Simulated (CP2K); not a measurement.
Consider hydrogen cyanide at its PBE geometry (Å).

```xyz
3

C    -0.0284    0.0002    0.0000
N     1.1314    0.0066    0.0000
H    -1.1030   -0.0068    0.0000
```

Method: CP2K XAS_TDP, all-electron GAPW, PBEh(45%), aug-cc-pVTZ, TDA, no relativity.

**Question.** Where do the N K-edge lines lie, and how strong are they?

Leading lines: N2 395.15 eV. The leading line of an atom is its first one with 35 % of the strongest within 2.5 eV of its lowest line over the strength cut. 

The first six lines of each atom computed with a strength over 0.0015:

```tsv
atom	energy (eV)	states	strength, one atom
N2 (bonded to C)	395.15	2	0.1166
	399.52	1	0.0031
	401.22	1	0.0096
	402.32	2	0.0118
	404.65	1	0.0045
	407.18	1	0.0126
```

Lines are vertical, at one geometry, with no vibrational structure. Without a correction of the core level, line positions, and the gaps between valence and Rydberg lines, follow the share of exact exchange. At this level such K lines come out 3 to 6 eV under measured ones. These values hold no scalar relativity, about 0.2 eV for N 1s. Rydberg lines, and the discretised continuum above threshold, depend on the basis and the box.

The run (CP2K, core-level spectrum, PBEh(45%), all-electron, CHN, 3 atoms, basis aug-cc-pVTZ) took 14 s on 2 threads of Arm Neoverse V1, shared host.

[Banner, clock and machine lines of the logs are left out without a mark of their own.]

[Logs are printed without paths, hosts, clocks, repeated set-up lines and the standing remarks that a program may print on its own settings, such as how far it seeks lower states.]

[Hosts, paths, dates, database ids (printed as entryN), source tags and the programs' standing remarks are cut or masked in the printed files.]
